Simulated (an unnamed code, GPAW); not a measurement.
# Al2O2 under MoGe2N4, AA: simulated STM images, part 2 of 3

Aim: Tersoff-Hamann images of Al2O2 under MoGe2N4, AA at several biases.

GPAW 26.7.0 and the unnamed code; unnamed-code plane waves; layer without images along its normal, relaxation of atoms and in-plane cell, with D3(BJ) dispersion (the session's first sound run).

So far. Step 2 (Relaxation): The relaxation lowered the energy of the cell by 0.877 eV.

### 3. The slab's potential

With the geometry fixed, the planar mean of the potential gives the vacuum level on each side.

This step: GPAW, PAW setups; slab in vacuum (GPAW 26.7.0).

The cell differs from the one that the last finished run ended in (c 52.260 → 32.006 Å).

File run.py:

```python
import json
import numpy as np
from ase import Atoms
from ase.dft.stm import STM
from gpaw import GPAW, PW

slab = Atoms(
    ['O', 'Al', 'Al', 'O', 'N', 'Ge', 'N', 'Mo', 'N', 'Ge', 'N'],
    positions=[
        [-0.00000, 1.72412, 9.00000],
        [-0.00000, 0.00000, 9.65155],
        [-0.00000, 0.00000, 12.25796],
        [-0.00000, 1.72412, 12.89850],
        [-0.00000, 0.00000, 15.54732],
        [-0.00000, 1.72412, 16.18258],
        [-0.00000, 1.72412, 18.05544],
        [-0.00000, 0.00000, 19.27179],
        [-0.00000, 1.72412, 20.48839],
        [-0.00000, 1.72412, 22.36260],
        [-0.00000, 0.00000, 23.00593]],
    cell=[[2.98627, -0.0, 0.0], [-1.49314, 2.58619, -0.0], [0.0, 0.0, 32.0059]],
    pbc=[True, True, False])

slab.calc = GPAW(mode=PW(500), xc='PBE', kpts={'size': (12, 12, 1), 'gamma': True},
                 occupations={'name': 'fermi-dirac', 'width': 0.05}, nbands='200%',
                 convergence={'density': 1e-05}, maxiter=200,
                 poissonsolver={'dipolelayer': 'xy'},
                 symmetry={'tolerance': 1e-3}, txt='slab.txt')
result = {}
energy = slab.get_potential_energy()
fermi = slab.calc.get_fermi_level()
v = slab.calc.get_electrostatic_potential().mean((0, 1)) - fermi
n = slab.calc.get_pseudo_density().mean((0, 1))
L = slab.cell[2, 2]
z = np.arange(len(v)) * L / len(v)
low, high = slab.positions[:, 2].min(), slab.positions[:, 2].max()
below, above = np.interp([low - 6.8, high + 6.8], z, v)
slopes = [np.interp(x, z, np.gradient(v, z)) for x in (low - 6.8, high + 6.8)]
eps = np.array([[slab.calc.get_eigenvalues(k, s) for k in range(len(slab.calc.get_ibz_k_points()))]
                for s in range(slab.calc.get_number_of_spins())]) - fermi
top, bottom = eps[eps < 0].max(), eps[eps > 0].min()
dipole = slab.get_dipole_moment()[2]
print(f'energy {energy:.4f} eV, Fermi level {fermi:.4f} eV, dipole {dipole:.5f} e A')
print(f'potential 6.8 A off the faces, from the Fermi level: lower {below:.4f} eV, upper {above:.4f} eV')
print(f'slope of the potential there: lower {slopes[0]:.5f}, upper {slopes[1]:.5f} eV/A')
print(f'nearest levels on the mesh: {top:.4f} and {bottom:.4f} eV')
print('magnetic moment', round(slab.get_magnetic_moment(), 3))
result.update(energy=energy, fermi=fermi, dipole=dipole, below=below, above=above, slopes=slopes, edges=[top, bottom],
              z=z.tolist(), v=v.tolist(), n=n.tolist(), positions=slab.positions.tolist(),
              forces=slab.get_forces(apply_constraint=False).tolist(), moments=slab.get_magnetic_moments().tolist())

# Images need the states of the whole zone, up to time reversal
slab.calc = slab.calc.fixed_density(symmetry={'point_group': False}, txt='states.txt',
                                    convergence={'bands': 'CBM+0.8'})
stm = STM(slab)
result['stm'] = []
for bias in [-0.5, 0.5]:
    height = high + 3.5
    current = stm.get_averaged_current(bias, height)
    x, y, h = stm.scan(bias, current)
    i, f = divmod(height / L * stm.ldos.shape[2], 1)
    I = abs((1 - f) * stm.ldos[:, :, int(i)] + f * stm.ldos[:, :, int(i) + 1])
    print(f'bias {bias} V: mean current at 3.5 A {current:.4e}, corrugation {np.ptp(h):.4f} A')
    result['stm'].append(dict(bias=bias, current=current, h=(h - high).tolist(), I=I.tolist()))
json.dump(result, open('result.json', 'w'))
```

The run is started by

```bash
$ OMP_NUM_THREADS=1 OPENBLAS_NUM_THREADS=1 python run.py
```

Numbers of over 12 decimals in the logs are rounded to 6 here.

The program printed:

```text
energy -78.8708 eV, Fermi level 2.2884 eV, dipole 0.00526 e A
potential 6.8 A off the faces, from the Fermi level: lower 4.7031 eV, upper 4.6315 eV
slope of the potential there: lower -0.00125, upper 0.00166 eV/A
nearest levels on the mesh: -0.2209 and 0.2207 eV
magnetic moment 0.0
bias -0.5 V: mean current at 3.5 A 3.0107e-11, corrugation 3.7251 A
bias 0.5 V: mean current at 3.5 A 2.4824e-10, corrugation 6.1065 A
```

Numbers from this step:

```
dipole along the normal                    : 0.005262 e·Å
levels nearest the Fermi level on the mesh : -0.2209, 0.2207 eV from the Fermi level
upper work function                        : 4.631 eV
lower work function                        : 4.703 eV
upper ionisation energy                    : 4.852 eV
```

The electrostatic potential energy of an electron (without an applied field's), less the Fermi level, planar mean oscillates, so the rows of the table below give means over windows of 1 Å about each position, cut where the curve ends. Its maxima inside the range that stand out by 2 % of the span (Å: eV): 11.0: 1.81, 14.2: 3.83, 17.3: -0.582, 18.5: -9.02, 20.1: -8.96, 21.1: -0.567. Its minima: 9.1: -17.2, 12.8: -17.5, 16.1: -24.6, 18.1: -13.3, 19.2: -27.3, 20.5: -13.2, 22.4: -24.5.

Table of electrostatic potential energy of an electron (without an applied field's), less the Fermi level, planar mean by z; means over each step:

| z (Å) | electrostatic potential energy of an electron (without an applied field's), less the Fermi level, planar mean (eV) |
| --- | --- |
| 0 | 4.69 |
| 1 | 4.70 |
| 2 | 4.70 |
| 3 | 4.70 |
| 4 | 4.70 |
| 5 | 4.70 |
| 6 | 4.69 |
| 7 | 4.64 |
| 8 | 3.16 |
| 9 | -12.5 |
| 10 | -9.68 |
| 11 | 0.589 |
| 12 | -11.0 |
| 13 | -11.0 |
| 14 | 3.16 |
| 15 | -3.77 |
| 16 | -22.0 |
| 17 | -5.39 |
| 18 | -8.47 |
| 19 | -20.1 |
| 20 | -13.3 |
| 21 | -4.10 |
| 22 | -14.9 |
| 23 | -16.4 |
| 24 | 2.56 |
| 25 | 4.55 |
| 26 | 4.62 |
| 27 | 4.63 |
| 28 | 4.63 |
| 29 | 4.63 |
| 30 | 4.63 |
| 31 | 4.63 |

Pseudo valence density, planar mean against z:

z (Å), pseudo valence density, planar mean (e/Å³) and a bar:
```
        6       0.00 
        7       0.00 
        8       0.06 #
        9       0.99 ######################
       10       0.18 ####
       11       0.15 ###
       12       0.19 ####
       13       0.94 #####################
       14       0.06 #
       15       0.35 ########
       16       0.48 ###########
       17       0.23 #####
       18       0.70 ################
       19       1.32 ##############################
       20       0.68 ###############
       21       0.39 #########
       22       0.30 #######
       23       0.85 ###################
       24       0.08 ##
       25       0.00 
       26       0.00
```

Force by atom:

```csv
atom,x (eV/Å),y (eV/Å),z (eV/Å),size
O1,0.000,0.000,-0.239,0.239
Al2,0.000,0.000,0.063,0.063
Al3,0.000,0.000,-0.178,0.178
O4,0.000,0.000,0.174,0.174
N5,0.000,0.000,-0.361,0.361
Ge6,0.000,0.000,0.113,0.113
N7,0.000,0.000,0.194,0.194
Mo8,0.000,0.000,0.015,0.015
N9,0.000,0.000,-0.151,0.151
Ge10,0.000,0.000,-0.022,0.022
N11,0.000,0.000,0.464,0.464
```

The layer is gapped, so the Fermi level lies somewhere inside the gap, set by smearing and numerics, and these work functions are no property of the material; the band edges below the vacuum level are. The potential is flat to 0.002 eV/Å where it is read, so the vacuum is wide enough. The geometry is the other program's minimum (found with a dispersion term); here the largest force on a free atom is 0.46 eV/Å. At -0.5 and 0.5 V the search found no usable constant-current contour near the set height, so the printed corrugation is no image; it is left out.

### 4. A second plane-wave code

A second program with its own datasets checks the number independently.

This step: unnamed-code plane waves; slab in vacuum with a dipole correction (unnamed code).

File input.yaml:

```yaml
crystal:
  lattice:
    - [2.9862704101, 0.0, 0.0]
    - [-1.493135205, 2.5861860377, 0.0]
    - [0.0, 0.0, 52.2604786358]
  atoms:
    - { symbol: O, position: [0.3333333333, 0.6666666667, 0.1776939486] }
    - { symbol: Al, position: [0.0, 0.0, 0.190161224] }
    - { symbol: Al, position: [0.0, 0.0, 0.2400347561] }
    - { symbol: O, position: [0.3333333333, 0.6666666667, 0.2522913648] }
    - { symbol: "N", position: [0.0, 0.0, 0.3029764483] }
    - { symbol: Ge, position: [0.3333333333, 0.6666666667, 0.3151319394] }
    - { symbol: "N", position: [0.3333333333, 0.6666666667, 0.3509691183] }
    - { symbol: Mo, position: [0.0, 0.0, 0.374243761] }
    - { symbol: "N", position: [0.3333333333, 0.6666666667, 0.3975232991] }
    - { symbol: Ge, position: [0.3333333333, 0.6666666667, 0.433386118] }
    - { symbol: "N", position: [0.0, 0.0, 0.4456962581] }
kpoints:
  mp_grid: { grid: [12, 12, 1] }
hamiltonian:
  xc: pbe
scf:
  occupations: { method: fermi_dirac, width: 0.05 }
efield:
  axis: 3
  dipole_correction: true
  ramp_width: 0.05
output:
  forces: true
  band_densities: [{ e_range: [-0.5, 0] }, { e_range: [0, 0.5] }]
  write_potential: true
  write_density: true
  volumetric_format: npy
  elf: true
```

The run is started by

```bash
$ dft run input.yaml --threads 4 --pin off --max-ram 8192MiB --backend cpu --events-out ev --progress --plain --runs-dir out
```

The program printed:

```text
[...]
Crystal: 11 atoms, lattice volume = 403.610 Å³
Basis set: ecut = 420 eV, 7699 PW (Γ), exchange–correlation on 40×40×720 points (8 copies of the dense FFT grid, shifted against one another)
Bands: 51, of which v1, the nominal top of the filled ones, is band 40 counted from 1 (39 counted from 0)
Symmetry: 6 space group operations
[...]
k-points: 19 of 144 (time reversal used)
[...]
SCF iter   1: F=—  HF=-17297.248906 eV  |F-HF|=—  |Δ(HF+E_count)|=         —  Δρ=3.75e-3  dr2=2.39e-1  ethr=1.77e-3  p=-0.031 e·Å  D=-1.40e-2 V/Å  ΔV_dip=0.73 eV  dr2_dipole=2.29e-2  V_vac-E_F(+/−)=5.56/4.83 eV  ⟨swp⟩=9.3  Hψ=4657  notcnv=0  defer=14
efield: sawtooth ramp at fractional position 0.7867 (placed from the atoms, in the widest stretch of the axis that holds none; the zero of the levels goes with the place), width 0.0500; the density the first Hamiltonian is built on has a dipole p = -0.031 e·Å; the dipole correction subtracts the counter field D = -1.40e-2 V/Å, which shifts the + side's vacuum level by +0.73 eV against the − side's; the planar-averaged density in the ramp window peaks in size at 1.0e-5 e/Å³
[...]
SCF iter   2: F=—  HF=-17297.260551 eV  |F-HF|=—  |Δ(HF+E_count)|=   1.16e-2  Δρ=4.43e-3  dr2=5.09e-1  ethr=2.99e-4  p=0.052 e·Å  D=2.35e-2 V/Å  ΔV_dip=-1.23 eV  dr2_dipole=8.13e-2  V_vac-E_F(+/−)=3.97/5.20 eV  ⟨swp⟩=3.9  Hψ=1774  notcnv=0  defer=76
[...]
SCF iter  12: F=-17297.211455 eV  HF=-17297.211455 eV  |F-HF|=3.60e-8  |Δ(HF+E_count)|=   3.30e-8  Δρ=2.64e-6  dr2=2.38e-8  ethr=1.25e-10  p=0.003 e·Å  D=1.34e-3 V/Å  ΔV_dip=-0.07 eV  dr2_dipole=3.21e-10  V_vac-E_F(+/−)=4.63/4.70 eV  ⟨swp⟩=12.4  Hψ=6756  notcnv=0
SCF 1 converged in 12 iterations: F = -17297.211455 eV  dr2 = 2.38e-8
[...]
WARN: The output density's exchange-correlation potential varies sharply where the density is thin. Do not read a vacuum level from v_tot or v_xc, or from such a field of the output density. On a cell that repeats whose density bears no net charge and no dipole along the vacuum's axis use v_es (v_loc + v_h of the components); under efield.dipole_correction with no amplitude use v_es + v_field, which holds any externa [...]
SCF converged after 12 iterations
Free energy (F): -17297.211455 eV
[...]
Internal energy: -17297.211236 eV  (E = F + TS)
E sigma→0 (E₀):  -17297.211346 eV
Entropy (-TS):   -0.000219 eV (-0.020 meV/atom)
Fermi energy:    0.372478 eV
Dipole field:    D = 0.001319 V/Å  (p = 0.002942 e·Å, saw-weighted, corrected)
Work function:   Φ+ = 4.6281 eV   Φ− = 4.6970 eV
Levels:          The Fermi level and band energies are counted from a zero that moves with the ramp; work functions are not
[...]
--- Forces (eV/Å), atoms counted from 1 ---
  atom   1  O      0.00000000     0.00000000    -0.03528960
  atom   2  Al     0.00000000    -0.00000000    -0.07320897
  atom   3  Al     0.00000000    -0.00000000    -0.03688414
  atom   4  O      0.00000000     0.00000000    -0.00775297
  atom   5  N      0.00000000    -0.00000000    -0.01916386
  atom   6  Ge     0.00000000     0.00000000    -0.03429318
  atom   7  N     -0.00000000    -0.00000000    -0.00355549
  atom   8  Mo     0.00000000    -0.00000000     0.01484122
  atom   9  N      0.00000000    -0.00000000     0.00854689
  atom  10  Ge     0.00000000     0.00000000     0.12176206
  atom  11  N     -0.00000000    -0.00000000     0.06496747
  max |Σ_I F_I| component: 3.06e-5 eV/Å
--- Band table (eV; the first three rows and the last of 19) ---
  k-point 0: bands = [... 36 lower, -3.1717, -2.6819, -1.9529, -0.7074, 1.6193, 1.7129, 2.0820, 2.1874, ... 7 higher]
  k-point 1: bands = [... 36 lower, -3.2964, -2.4817, -1.8433, -0.6837, 1.5048, 1.7179, 2.1789, 2.3088, ... 7 higher]
  k-point 2: bands = [... 36 lower, -3.6149, -2.4637, -1.6126, -1.0219, 1.4579, 1.7609, 2.0745, 2.8407, ... 7 higher]
  k-point 18: bands = [... 36 lower, -2.9981, -2.4332, -1.2732, 0.1617, 0.5831, 1.7297, 2.6065, 2.8559, ... 7 higher]
--- Band densities, each state counted as filled ---
  window                                       electrons  max residual (eV)  cut levels
  e_range: [-0.5, 0]                            0.194444             3.4e-9           0
  e_range: [0, 0.5]                             0.027778             1.7e-7           0
```

Run time: 32 s. Hardware: 4 threads; peak memory 0.93 GiB.

Reading the cycles: dr2 is the Hartree energy of the density residual (eV), the measure of convergence; HF is the Harris–Foulkes estimate of the energy, which meets the free energy F at convergence.

This step gave:

| Item | Value |
| --- | --- |
| free energy | -17297.2115 eV |
| gap by band count | 0.4214 eV |
| upper work function | 4.628 eV |
| lower work function | 4.697 eV |
| dipole along the normal | 0.002942 e·Å |
| dipole field | 0.001319 V/Å |
| vacuum level above | 5.001 eV |
| vacuum level below | 5.069 eV |
| decay e range -0.5 0 | 1.811 Å⁻¹ |
| apparent barrier e range -0.5 0 | 12.49 eV, hbar² kappa² / 2m (holds the in-plane momentum too) |
| corrugation e range 0 0.5 3.5 | 1.793 Å |
| decay e range 0 0.5 | 1.740 Å⁻¹ |
| apparent barrier e range 0 0.5 | 11.54 eV, hbar² kappa² / 2m (holds the in-plane momentum too) |

Table of electrostatic potential energy of an electron (with the applied field's), less the Fermi level, planar mean by z:

| z (Å) | electrostatic potential energy of an electron (with the applied field's), less the Fermi level, planar mean (eV) |
| --- | --- |
| 0 | 4.70 |
| 1 | 4.70 |
| 2 | 4.70 |
| 3 | 4.70 |
| 4 | 4.70 |
| 5 | 4.70 |
| 6 | 4.70 |
| 7 | 4.68 |
| 8 | 4.35 |
| 9 | -6.44 |
| 10 | -7.54 |
| 11 | 0.962 |
| 12 | -5.03 |
| 13 | -12.8 |
| 14 | 2.68 |
| 15 | 2.31 |
| 16 | -18.1 |
| 17 | -9.06 |
| 18 | -4.70 |
| 19 | -13.9 |
| 20 | -16.5 |
| 21 | -6.49 |
| 22 | -6.89 |
| 23 | -18.1 |
| 24 | 1.22 |
| 25 | 4.51 |
| 26 | 4.62 |
| 27 | 4.63 |
| 28 | 4.63 |
| 29 | 4.63 |
| 30 | 4.63 |
| 31 | 4.63 |
| 32 | 4.63 |
| 33 | 4.63 |
| 34 | 4.63 |
| 35 | 4.63 |
| 36 | 4.63 |
| 37 | 4.63 |
| 38 | 4.63 |
| 39 | 4.63 |
| 40 | 4.63 |
| 41 | 4.63 |
| 42 | 4.65 |
| 43 | 4.68 |
| 44 | 4.70 |
| 45 | 4.70 |
| 46 | 4.70 |
| 47 | 4.70 |
| 48 | 4.70 |
| 49 | 4.70 |
| 50 | 4.70 |
| 51 | 4.70 |
| 52 | 4.70 |

The valence density, planar mean oscillates, so the rows of the table below give means over windows of 3.19 Å about each position, cut where the curve ends. Its maxima inside the range that stand out by 2 % of the span (Å: e/Å³): 9.3: 0.981, 13.2: 0.978, 16.4: 2.59, 19.6: 1.48, 22.6: 2.63. Its minima: 10.6: 0.149, 14.5: 0.0455, 17.4: 0.222, 21.8: 0.220.

The valence density, planar mean by z; means over each step:

z (Å), valence density, planar mean (e/Å³) and a bar:
```
     4.79       0.00 
     7.98       0.23 ########
    11.17       0.24 ########
    14.36       0.44 ###############
    17.55       0.91 ##############################
    20.73       0.76 #########################
    23.93       0.67 ######################
    27.12       0.00
```

E_range_-0.5_0. Planar mean of the window's density against height over the top atom:

```
height over the top atom (Å)  planar mean of the window's density (e/Å³)
                        1.50                                      3.1e-9
                        1.70                                      1.6e-9
                        1.90                                     8.1e-10
                        2.10                                     4.1e-10
                        2.30                                     2.0e-10
                        2.50                                     1.0e-10
                        2.70                                     5.0e-11
                        2.90                                     2.5e-11
                        3.10                                     1.2e-11
                        3.30                                     5.9e-12
                        3.50                                     2.9e-12
                        3.70                                     1.4e-12
                        3.90                                     6.8e-13
                        4.10                                     3.3e-13
                        4.30                                     1.6e-13
                        4.50                                     7.7e-14
                        4.70                                     3.7e-14
                        4.90                                     1.8e-14
                        5.10                                     8.7e-15
                        5.30                                     4.2e-15
                        5.50                                     2.0e-15
                        5.70                                     9.5e-16
                        5.90                                     4.4e-16
                        6.10                                     2.1e-16
                        6.30                                     8.5e-17
                        6.50                                     3.9e-17
                        6.70                                     2.2e-17
                        6.90                                     3.3e-18
                        7.10                                    -4.0e-19
                        7.30                                     3.5e-18
                        7.50                                     3.8e-18
                        7.70                                     1.2e-18
                        7.90                                     4.6e-18
```

Density over a1 and a2. Constant height 3.5 Å over the top atom, window e_range_-0.5_0.

Ten even steps from '_' (0.92 × 1e-12 e/Å³) to '@' (4.48 × 1e-12 e/Å³):
```
@@@@@@%%##****++++====++++****##%%@@@@@@
@@@@%%%%##****++++++++++****##%%%%@@@@@@
%%%%%%####****************####%%%%%%%%%%
##########**************##########%%%%%%
********************************########
******************************++++++++++
++++++****************++++++============
==++++**************++++====----------==
====++************++====----::::::::----
====++**********++====--::..........::--
==++++********++++==--::....____....::--
==++****##****++==--::..__________..::--
++****####****++==--....________....--==
****######****==--::..__________..::--==
**##%%%%##**++==--::..________..::--==++
##%%%%%%####++==--::....__....::--==++##
%%@@@@%%%%##++==--::........::--==++##%%
@@@@@@%%%%##++==----::::::----==++##%%%%
@@@@@@%%%%##++====--------====++##%%%%@@
@@@@@@%%##****++==========++****##%%@@@@
```
Columns: a1 from 0 to 0.95; rows upwards: a2 from 0 to 0.95.

E_range_0_0.5. The planar mean of the window's density by height over the top atom:

```
height over the top atom (Å)  planar mean of the window's density (e/Å³)
                        1.50                                      1.9e-7
                        1.90                                      5.5e-8
                        2.10                                      2.9e-8
                        2.50                                      7.9e-9
                        2.70                                      4.0e-9
                        3.10                                      1.0e-9
                        3.30                                     5.3e-10
                        3.70                                     1.3e-10
                        3.90                                     6.6e-11
                        4.30                                     1.6e-11
                        4.50                                     8.1e-12
                        4.90                                     2.0e-12
                        5.10                                     9.9e-13
                        5.50                                     2.4e-13
                        5.70                                     1.2e-13
                        6.10                                     2.9e-14
                        6.30                                     1.4e-14
                        6.70                                     3.5e-15
                        6.90                                     1.7e-15
                        7.30                                     4.2e-16
                        7.50                                     2.1e-16
                        7.90                                     5.2e-17
```

(Continued in part 3 of 3.)

[Logs are printed without paths, hosts, clocks, repeated set-up lines and the standing remarks that a program may print on its own settings, such as how far it seeks lower states.]

[Hosts, paths, dates, database ids (printed as entryN), source tags and the programs' standing remarks are cut or masked in the printed files.]
